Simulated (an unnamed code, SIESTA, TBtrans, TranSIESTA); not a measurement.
**Green-function transport: Pb(111) with the stacking steps - - -**

A study of how the conductance of Pb(111) with the stacking steps - - - changes with the level of theory. The current runs along the third cell vector; the first and last atoms are layers of the leads.

Program: SIESTA 5.4.2, TranSIESTA 5.4.2, TBtrans 5.4.2 and the unnamed code. Level of theory: PBE, numerical atomic orbitals (DZP), PseudoDojo norm-conserving files converted to PSML; other levels are named step by step, in the first sound run; inputs show where later runs differ. Results are calculated unless marked as measured.

Most raw output is cut from this account.

## Step 1: The structure

The cell holds 15 atoms: 15 Pb. Its edges and angles: a = 3.557 Å, b = 3.557 Å, c = 43.561 Å, α = 90.0°, β = 90.0°, γ = 60.0°. Regions: left electrode layer, 3 atoms (3 Pb); scattering region, 9 atoms (9 Pb); right electrode layer, 3 atoms (3 Pb). The structure's axis is c.

Coordinates:

```xyz
15
Lattice="3.5567 0.0000 0.0000 1.7784 3.0802 0.0000 0.0000 0.0000 43.5611" Properties=species:S:1:pos:R:3 pbc="T T T"
Pb    0.0000    0.0000    1.4520
Pb    1.7784    1.0267    4.3561
Pb    3.5567    2.0535    7.2602
Pb    0.0000    0.0000   10.1643
Pb    1.7784    1.0267   13.0683
Pb    3.5567    2.0535   15.9724
Pb    1.7784    1.0267   18.8765
Pb    0.0000    0.0000   21.7805
Pb    3.5567    2.0535   24.6846
Pb    0.0000    0.0000   27.5887
Pb    1.7784    1.0267   30.4928
Pb    3.5567    2.0535   33.3968
Pb    0.0000    0.0000   36.3009
Pb    1.7784    1.0267   39.2050
Pb    3.5567    2.0535   42.1090
```

## Step 2: One principal layer of the lead

First the electrode alone: a periodic run of one principal layer, saved for the self-energies. Its Fermi level is the reference for all that follows.

ELEC.fdf reads:

```
SystemLabel ELEC
NumberOfAtoms 3
NumberOfSpecies 1
%block ChemicalSpeciesLabel
  1 82 Pb
%endblock ChemicalSpeciesLabel
LatticeConstant 1.0 Ang
%block LatticeVectors
  3.556747 0.000000 0.000000
  1.778374 3.080233 0.000000
  0.000000 0.000000 8.712216
%endblock LatticeVectors
AtomicCoordinatesFormat Ang
%block AtomicCoordinatesAndAtomicSpecies
  0.000000 0.000000 1.452036 1
  1.778374 1.026744 4.356108 1
  3.556747 2.053489 7.260180 1
%endblock AtomicCoordinatesAndAtomicSpecies
XC.Functional GGA
XC.Authors PBE
PAO.BasisSize DZP
PAO.EnergyShift 0.01 Ry
PAO.SplitNorm 0.15
Mesh.Cutoff 250 Ry
ElectronicTemperature 300 K
Spin non-polarized
MaxSCFIterations 200
SCF.MustConverge true
SCF.DM.Tolerance 0.0001
SCF.H.Tolerance 0.001 eV
SCF.Mixer.Method Pulay
SCF.Mixer.Weight 0.05
SCF.Mixer.History 10
WriteMullikenPop 1
%block kgrid.MonkhorstPack
  8 0 0 0.0
  0 8 0 0.0
  0 0 12 0.0
%endblock kgrid.MonkhorstPack
Diag.ParallelOverK true
TS.HS.Save true
TS.DE.Save true
```

On the command line:

```bash
OMP_NUM_THREADS=1 mpirun -n 4 siesta ELEC.fdf > dzp.lead.out
```

Numbers from this step:

```
free energy                                    : -5743.1928 eV
Fermi energy                                   : -3.184 eV
orbitals                                       : 54
largest coupling past the next principal layer : 0 eV
```

SIESTA lists orbital radii in bohr. The longest on the lead's atoms, 7.64 bohr, is 4.04 Å, so two such orbitals overlap up to 8.09 Å; the nearest atoms of layers two apart are 11.80 Å apart. The projectors of the pseudopotentials let the Hamiltonian reach a little farther than the overlap.

The open system couples each principal layer to its neighbours alone. The stored Hamiltonian has no element past the next layer.

## Step 3: Self-consistent junction, 0 V, case PBE, DZP

This step: PBE, numerical atomic orbitals (DZP), PseudoDojo norm-conserving files converted to PSML; open system by non-equilibrium Green functions (TranSIESTA 5.4.2).

Now the junction itself. A periodic cycle gives a start, then the density is found from Green functions with open boundaries, summed on a complex contour that starts below the deepest valence shell.

DEV.fdf reads:

```
SystemLabel DEV
NumberOfAtoms 15
NumberOfSpecies 1
%block ChemicalSpeciesLabel
  1 82 Pb
%endblock ChemicalSpeciesLabel
LatticeConstant 1.0 Ang
%block LatticeVectors
  3.556747 0.000000 0.000000
  1.778374 3.080233 0.000000
  0.000000 0.000000 43.561078
%endblock LatticeVectors
AtomicCoordinatesFormat Ang
%block AtomicCoordinatesAndAtomicSpecies
  0.000000 0.000000 1.452036 1
  1.778374 1.026744 4.356108 1
  3.556747 2.053489 7.260180 1
  0.000000 0.000000 10.164251 1
  1.778374 1.026744 13.068323 1
  3.556747 2.053489 15.972395 1
  1.778374 1.026744 18.876467 1
  0.000000 0.000000 21.780539 1
  3.556747 2.053489 24.684611 1
  0.000000 0.000000 27.588683 1
  1.778374 1.026744 30.492754 1
  3.556747 2.053489 33.396826 1
  0.000000 0.000000 36.300898 1
  1.778374 1.026744 39.204970 1
  3.556747 2.053489 42.109042 1
%endblock AtomicCoordinatesAndAtomicSpecies
XC.Functional GGA
XC.Authors PBE
PAO.BasisSize DZP
PAO.EnergyShift 0.01 Ry
PAO.SplitNorm 0.15
Mesh.Cutoff 250 Ry
ElectronicTemperature 300 K
Spin non-polarized
MaxSCFIterations 200
SCF.MustConverge true
SCF.DM.Tolerance 0.002
SCF.H.Tolerance 0.03 eV
TS.SCF.DM.Tolerance 0.0001
TS.SCF.H.Tolerance 2.205e-04 Ry
SCF.Mixer.Method Pulay
SCF.Mixer.Weight 0.05
SCF.Mixer.History 10
WriteMullikenPop 1
%block kgrid.MonkhorstPack
  8 0 0 0.0
  0 8 0 0.0
  0 0 2 0.0
%endblock kgrid.MonkhorstPack
%block TS.Elecs
  Left
  Right
%endblock TS.Elecs
%block TS.Elec.Left
  HS ELEC.TSHS
  DM-init bulk
  chemical-potential Left
  semi-inf-direction -A3
  electrode-position 1
  bulk true
  Eta 0.0001 eV
  Out-of-core true
  tbt.Out-of-core false
%endblock TS.Elec.Left
%block TS.Elec.Right
  HS ELEC.TSHS
  DM-init bulk
  chemical-potential Right
  semi-inf-direction +A3
  electrode-position end -1
  bulk true
  Eta 0.0001 eV
  Out-of-core true
  tbt.Out-of-core false
%endblock TS.Elec.Right
%block TS.ChemPots
  Left
  Right
%endblock TS.ChemPots
%block TS.ChemPot.Left
  mu V/2
  contour.eq
    begin
      C-Left
      T-Left
    end
%endblock TS.ChemPot.Left
%block TS.Contour.C-Left
  part circle
  from -40.0 eV + V/2 to -10 kT + V/2
  points 25
  method g-legendre
%endblock TS.Contour.C-Left
%block TS.Contour.T-Left
  part tail
  from prev to inf
  points 10
  method g-fermi
%endblock TS.Contour.T-Left
%block TS.ChemPot.Right
  mu -V/2
  contour.eq
    begin
      C-Right
      T-Right
    end
%endblock TS.ChemPot.Right
%block TS.Contour.C-Right
  part circle
  from -40.0 eV - V/2 to -10 kT - V/2
  points 25
  method g-legendre
%endblock TS.Contour.C-Right
%block TS.Contour.T-Right
  part tail
  from prev to inf
  points 10
  method g-fermi
%endblock TS.Contour.T-Right
TS.Elecs.Neglect.Principal true
TS.Contours.Eq.Pole 2.5 eV
%block TS.Contours.nEq
  neq
%endblock TS.Contours.nEq
%block TS.Contour.nEq.neq
  part line
  from -|V|/2 - 5 kT to |V|/2 + 5 kT
  delta 0.02 eV
  method mid-rule
%endblock TS.Contour.nEq.neq
Diag.ParallelOverK true
SaveElectrostaticPotential true
DM.UseSaveDM true
SolutionMethod transiesta
TS.Voltage 0 eV
TS.SCF.dQ.Converge false
TS.Contours.nEq.Eta 0.005 eV
```

On the command line:

```bash
OMP_NUM_THREADS=1 mpirun -n 4 siesta DEV.fdf > dzp.scf0.out
```

Numbers from this step:

```
orbitals                         : 270
excess charge of the open region : 0.00498 e
```

The open region is not held to a fixed charge; it ends 0.0050 electron over neutrality, which is small.

## Step 4: T(E) at 0 V, case PBE, DZP

This step: PBE, numerical atomic orbitals (DZP), PseudoDojo norm-conserving files converted to PSML; open system by non-equilibrium Green functions (TBtrans 5.4.2).

With the Hamiltonian fixed, the transmission follows on an energy grid along the real axis; no further self-consistency is needed.

TBT.fdf reads:

```
TS.Voltage 0 eV
%block TBT.k
  14 0 0 0.0
  0 14 0 0.0
  0 0 1 0.0
%endblock TBT.k
%block TBT.Contour.line
  from -1.02 eV to 1.02 eV
  delta 0.04 eV
  method mid-rule
%endblock TBT.Contour.line
TBT.T.Bulk true
TBT.DOS.Gf true
TBT.T.Eig 0
TBT.Elecs.Eta 0.0001 eV
%include DEV.fdf
```

On the command line:

```bash
OMP_NUM_THREADS=1 mpirun -n 4 tbtrans TBT.fdf > dzp.tbt0.out
```

Numbers from this step:

| Property | Result |
| --- | --- |
| transmission at the Fermi level | 1.100 |
| open channels of the lead | 1.229 |
| conductance | 1.111 G₀ |
| conductance per area | 7.85e14 S/m² |

One spin. The transmission by energy, zero at the Fermi level:

| energy (eV) | transmission |
| --- | --- |
| -1.000 | 0.958 |
| -0.920 | 0.971 |
| -0.880 | 0.974 |
| -0.800 | 0.978 |
| -0.720 | 1.04 |
| -0.640 | 1.12 |
| -0.600 | 1.12 |
| -0.560 | 1.15 |
| -0.520 | 1.13 |
| -0.440 | 1.12 |
| -0.360 | 1.06 |
| -0.320 | 1.03 |
| -0.240 | 1.02 |
| -0.160 | 1.05 |
| -0.120 | 1.07 |
| -0.040 | 1.10 |
| 0.000 | 1.10 |
| 0.040 | 1.14 |
| 0.120 | 1.11 |
| 0.160 | 1.09 |
| 0.240 | 1.08 |
| 0.320 | 1.15 |
| 0.360 | 1.16 |
| 0.440 | 1.19 |
| 0.520 | 1.18 |
| 0.600 | 1.12 |
| 0.640 | 1.12 |
| 0.720 | 1.04 |
| 0.800 | 1.14 |
| 0.880 | 1.16 |
| 0.920 | 1.16 |
| 1.000 | 1.22 |

At the mean Fermi level; k in fractions of b1, b2. Transmission by k, the first 40 of 100 rows:

| k1 | k2 | weight | t |
| --- | --- | --- | --- |
| -0.4286 | -3.97e-17 | 0.0102 | 0.9999 |
| -0.3571 | -4.71e-18 | 0.0102 | 1.877 |
| -0.2857 | -3.45e-18 | 0.0102 | 1.975 |
| -0.2143 | -1.99e-17 | 0.0102 | 0.9983 |
| -0.1429 | -1.73e-18 | 0.0102 | 0.9999 |
| -0.07143 | -8.63e-19 | 0.0102 | 1 |
| 0 | 0 | 0.005102 | 1 |
| 0.5 | 3.29e-17 | 0.005102 | 2.25e-10 |
| -0.4286 | 0.07143 | 0.0102 | 0.9709 |
| -0.3571 | 0.07143 | 0.0102 | 0.9994 |
| -0.2857 | 0.07143 | 0.0102 | 1.984 |
| -0.2143 | 0.07143 | 0.0102 | 0.9849 |
| -0.1429 | 0.07143 | 0.0102 | 0.9998 |
| -0.07143 | 0.07143 | 0.0102 | 0.9999 |
| 0 | 0.07143 | 0.0102 | 1 |
| 0.07143 | 0.07143 | 0.0102 | 1 |
| 0.1429 | 0.07143 | 0.0102 | 0.9999 |
| 0.2143 | 0.07143 | 0.0102 | 0.9998 |
| 0.2857 | 0.07143 | 0.0102 | 0.985 |
| 0.3571 | 0.07143 | 0.0102 | 1.984 |
| 0.4286 | 0.07143 | 0.0102 | 0.9994 |
| 0.5 | 0.07143 | 0.0102 | 0.9709 |
| -0.4286 | 0.1429 | 0.0102 | 1.65e-8 |
| -0.3571 | 0.1429 | 0.0102 | 0.9999 |
| -0.2857 | 0.1429 | 0.0102 | 0.9998 |
| -0.2143 | 0.1429 | 0.0102 | 1.883 |
| -0.1429 | 0.1429 | 0.0102 | 0.9989 |
| -0.07143 | 0.1429 | 0.0102 | 0.9998 |
| 0 | 0.1429 | 0.0102 | 0.9999 |
| 0.07143 | 0.1429 | 0.0102 | 0.9999 |
| 0.1429 | 0.1429 | 0.0102 | 0.9999 |
| 0.2143 | 0.1429 | 0.0102 | 0.9998 |
| 0.2857 | 0.1429 | 0.0102 | 0.9989 |
| 0.3571 | 0.1429 | 0.0102 | 1.883 |
| 0.4286 | 0.1429 | 0.0102 | 0.9998 |
| 0.5 | 0.1429 | 0.0102 | 0.9999 |
| -0.4286 | 0.2143 | 0.0102 | 1.279 |
| -0.3571 | 0.2143 | 0.0102 | 1.279 |
| -0.2857 | 0.2143 | 0.0102 | 0.2291 |
| -0.2143 | 0.2143 | 0.0102 | 0.838 |

Mulliken DOS an atom, one spin over height of the atomic layer and energy from the Fermi level.

Ten even steps from '_' (0.180 states/eV) to '@' (0.449 states/eV), each cell a mean:
```
==--::----::--====
==++--++++--++++==
++++==++++==++++++
--==++====++==--==
--====::::====::==
--====----====--==
------------------
**--@@****@@--**--
..................
................::
::::::....::::::--
..::........::....
..::::....::::....
..::::....::::....
::::::::::::::::::
------====--------
====--====--======
==++++++++++++++++
::----------------
__________________
__________________
__..________..____
```
Columns: height of the atomic layer (Å) from 10.2 to 33.4; rows upwards: energy from the Fermi level (eV) from -1 to 1.

One spin. The open channels of the lead by energy, zero at the Fermi level:

energy (eV), open channels of the lead and a bar from the least value:
```
   -1.000       1.05 
   -0.920       1.05 
   -0.800       1.05 
   -0.720       1.14 ######
   -0.600       1.23 ###########
   -0.520       1.29 ###############
   -0.440       1.26 #############
   -0.320       1.26 #############
   -0.240       1.17 #######
   -0.160       1.17 ########
   -0.040       1.23 ###########
    0.000       1.23 ###########
    0.040       1.29 ###############
    0.160       1.26 #############
    0.240       1.26 #############
    0.320       1.26 #############
    0.440       1.38 #####################
    0.520       1.44 ########################
    0.600       1.38 #####################
    0.720       1.32 #################
    0.800       1.41 ######################
    0.920       1.48 ###########################
    1.000       1.54 ##############################
```

One spin; device region. The density of states, device by energy, zero at the Fermi level; read off at these points:

| energy (eV) | density of states, device (states/eV) |
| --- | --- |
| -1.000 | 1.79 |
| -0.920 | 1.73 |
| -0.880 | 1.72 |
| -0.800 | 1.72 |
| -0.720 | 2.20 |
| -0.640 | 2.83 |
| -0.600 | 2.97 |
| -0.520 | 2.61 |
| -0.440 | 2.51 |
| -0.400 | 2.68 |
| -0.360 | 2.42 |
| -0.320 | 2.28 |
| -0.240 | 2.17 |
| -0.160 | 1.92 |
| -0.120 | 2.16 |
| -0.040 | 1.97 |
| 0.000 | 2.02 |
| 0.040 | 2.28 |
| 0.120 | 1.99 |
| 0.160 | 1.95 |
| 0.240 | 2.01 |
| 0.320 | 4.20 |
| 0.360 | 2.54 |
| 0.440 | 2.50 |
| 0.480 | 2.69 |
| 0.520 | 2.49 |
| 0.600 | 2.57 |
| 0.640 | 2.61 |
| 0.720 | 2.98 |
| 0.800 | 2.95 |
| 0.880 | 2.71 |
| 0.920 | 2.64 |
| 1.000 | 2.46 |

The conductance is 1.11 G0. By hand: With G0 = 2e²/h = 77.48 µS, G = 1.11 × 77.48 µS = 86.0 µS, a resistance of 11.6 kΩ a cell. Per area that is a resistance of 0.00127 Ω µm², or 0.140 fΩ m² once the contact resistance of the lead's 1.248 channels (thermal mean) is taken off.

## Step 5: The same cell by plane waves

This step: PBE, plane waves with PAW; transmission by layers (unnamed code).

Plane waves have no basis tied to the atoms, so this run checks the orbital bases from outside. It uses PAW potentials and a periodic cell whose end atoms stand for the leads. Level: PBE, plane waves with PAW; transmission by layers.

input.yaml reads:

```yaml
crystal:
  lattice:
    - [3.5567471094, 0.0, 0.0]
    - [1.7783735547, 3.0802333515, 0.0]
    - [0.0, 0.0, 43.5610778104]
  atoms:
    - { symbol: Pb, position: [0.0, 0.0, 0.0333333333] }
    - { symbol: Pb, position: [0.333333333, 0.333333333, 0.1] }
    - { symbol: Pb, position: [0.666666667, 0.666666667, 0.1666666667] }
    - { symbol: Pb, position: [0.0, 0.0, 0.2333333333] }
    - { symbol: Pb, position: [0.333333333, 0.333333333, 0.3] }
    - { symbol: Pb, position: [0.666666667, 0.666666667, 0.3666666667] }
    - { symbol: Pb, position: [0.333333333, 0.333333333, 0.4333333333] }
    - { symbol: Pb, position: [0.0, 0.0, 0.5] }
    - { symbol: Pb, position: [0.666666667, 0.666666667, 0.5666666667] }
    - { symbol: Pb, position: [0.0, 0.0, 0.6333333333] }
    - { symbol: Pb, position: [0.333333333, 0.333333333, 0.7] }
    - { symbol: Pb, position: [0.666666667, 0.666666667, 0.7666666667] }
    - { symbol: Pb, position: [0.0, 0.0, 0.8333333333] }
    - { symbol: Pb, position: [0.333333333, 0.333333333, 0.9] }
    - { symbol: Pb, position: [0.666666667, 0.666666667, 0.9666666667] }
kpoints:
  mp_grid: { grid: [8, 8, 1] }
hamiltonian:
  xc: pbe
scf:
  occupations: { method: fermi_dirac, width: 0.05 }
output:
  transmission: { leads: [[0, 3]], e_range: [-1.0, 1.0], de: 0.04, kmesh: [14, 14] }
  write_potential: true
  write_density: true
  volumetric_format: npy
```

On the command line:

```bash
dft run input.yaml --threads 4 --pin off --max-ram 8192MiB --backend cpu --events-out ev --progress --plain --runs-dir out
```

Wall time 63 s (4 threads); peak memory 1.6 GiB.

Numbers from this step:

* free energy: -178596.3212 eV
* transmission at the Fermi level: 1.137

One spin. Table of transmission by energy, zero at the Fermi level:

| energy (eV) | transmission |
| --- | --- |
| -1.000 | 0.966 |
| -0.920 | 0.974 |
| -0.880 | 0.976 |
| -0.800 | 1.03 |
| -0.720 | 1.08 |
| -0.640 | 1.12 |
| -0.600 | 1.16 |
| -0.520 | 1.12 |
| -0.440 | 1.10 |
| -0.360 | 1.02 |
| -0.320 | 0.966 |
| -0.240 | 1.04 |
| -0.160 | 1.11 |
| -0.120 | 1.11 |
| -0.040 | 1.10 |
| 0.000 | 1.14 |
| 0.040 | 1.10 |
| 0.120 | 1.08 |
| 0.160 | 1.08 |
| 0.240 | 1.12 |
| 0.320 | 1.18 |
| 0.360 | 1.17 |
| 0.440 | 1.18 |
| 0.520 | 1.13 |
| 0.600 | 1.10 |
| 0.640 | 0.990 |
| 0.720 | 1.14 |
| 0.800 | 1.16 |
| 0.880 | 1.20 |
| 0.920 | 1.22 |
| 1.000 | 1.26 |

One spin. The open channels of the lead by energy, zero at the Fermi level:

energy (eV), open channels of the lead and a bar from the least value:
```
   -1.000       1.05 
   -0.920       1.05 
   -0.800       1.11 ####
   -0.720       1.20 #########
   -0.600       1.29 ###############
   -0.520       1.32 #################
   -0.440       1.26 #############
   -0.320       1.11 ####
   -0.240       1.17 ########
   -0.160       1.23 ###########
   -0.040       1.23 ###########
    0.000       1.29 ###############
    0.040       1.26 #############
    0.160       1.26 #############
    0.240       1.29 ###############
    0.320       1.35 ###################
    0.440       1.44 ########################
    0.520       1.38 #####################
    0.600       1.38 #####################
    0.720       1.47 ##########################
    0.800       1.47 ##########################
    0.920       1.54 ##############################
    1.000       1.54 ##############################
```

The transmission at the Fermi level is 1.14.

At the Fermi level the transmission is 1.14.

## Step 6: Self-consistent junction, 0 V, case basis SZP

This step: PBE, numerical atomic orbitals (SZP), PseudoDojo norm-conserving files converted to PSML; open system by non-equilibrium Green functions (TranSIESTA 5.4.2).

Changed here: basis SZP. A smaller basis is cheaper as a rule and a larger one more complete; the conductance shows what that is worth. The electrode was run again at this level first.

DEV.fdf: that of step 3 with these lines changed.

```diff
@@ -32,3 +32,3 @@
 XC.Authors PBE
-PAO.BasisSize DZP
+PAO.BasisSize SZP
 PAO.EnergyShift 0.01 Ry
```

On the command line:

```bash
OMP_NUM_THREADS=1 mpirun -n 4 siesta DEV.fdf > szp.scf0.out
```

The open region is not held to a fixed charge; it ends 0.0039 electron over neutrality, which is small.

## Step 7: T(E) at 0 V, case basis SZP

This step: PBE, numerical atomic orbitals (SZP), PseudoDojo norm-conserving files converted to PSML; open system by non-equilibrium Green functions (TBtrans 5.4.2).

TBT.fdf is that of step 4.

On the command line:

```bash
OMP_NUM_THREADS=1 mpirun -n 4 tbtrans TBT.fdf > szp.tbt0.out
```

One spin. Table of transmission by energy, zero at the Fermi level:

energy (eV), transmission and a bar from the least value:
```
   -1.000       0.96 
   -0.920       0.97 #
   -0.800       0.98 ##
   -0.720       1.04 #########
   -0.600       1.12 ###################
   -0.560       1.15 ######################
   -0.520       1.13 ####################
   -0.440       1.12 ###################
   -0.320       1.03 #########
   -0.240       1.02 #######
   -0.160       1.05 ##########
   -0.040       1.11 #################
    0.000       1.10 ################
    0.040       1.14 #####################
    0.160       1.09 ###############
    0.240       1.09 ###############
    0.320       1.14 ####################
    0.440       1.19 ##########################
    0.480       1.19 ##########################
    0.520       1.19 ##########################
    0.600       1.12 ###################
    0.720       1.04 #########
    0.800       1.15 ######################
    0.920       1.17 #########################
    1.000       1.22 ##############################
```

The conductance is 1.11 G0, within 0.5 % of that of the case PBE, DZP. Per area that is a resistance of 0.00127 Ω µm², or 0.137 fΩ m² once the contact resistance of the lead's 1.248 channels (thermal mean) is taken off.

## Step 8: The junction at zero bias, case periodic cell

This step: PBE, numerical atomic orbitals (DZP), PseudoDojo norm-conserving files converted to PSML; periodic run of the junction (SIESTA 5.4.2).

Changed here: periodic cell. A periodic run needs no contour and no self-energies in its cycle; at zero bias it agrees with the open one where the leads screen well.

DEV.fdf: that of step 6 with these lines changed.

```diff
@@ -32,3 +32,3 @@
 XC.Authors PBE
-PAO.BasisSize SZP
+PAO.BasisSize DZP
 PAO.EnergyShift 0.01 Ry
@@ -40,6 +40,4 @@
 SCF.MustConverge true
-SCF.DM.Tolerance 0.002
-SCF.H.Tolerance 0.03 eV
-TS.SCF.DM.Tolerance 0.0001
-TS.SCF.H.Tolerance 2.205e-04 Ry
+SCF.DM.Tolerance 0.0001
+SCF.H.Tolerance 0.001 eV
 SCF.Mixer.Method Pulay
@@ -137,5 +135,3 @@
 DM.UseSaveDM true
-SolutionMethod transiesta
-TS.Voltage 0 eV
-TS.SCF.dQ.Converge false
-TS.Contours.nEq.Eta 0.005 eV
+SolutionMethod diagon
+TS.HS.Save true
```

On the command line:

```bash
OMP_NUM_THREADS=1 mpirun -n 4 siesta DEV.fdf > periodic.scf0.out
```

Counted from each run's Fermi level, the end layer's on-site energies lie 0.033 eV from those of the bulk electrode, a small step on average.

(Continued in part 2 of 2.)

[Logs are printed without paths, hosts, clocks, repeated set-up lines and the standing remarks that a program may print on its own settings, such as how far it seeks lower states.]

[Hosts, paths, dates, database ids (printed as entryN), source tags and the programs' standing remarks are cut or masked in the printed files.]
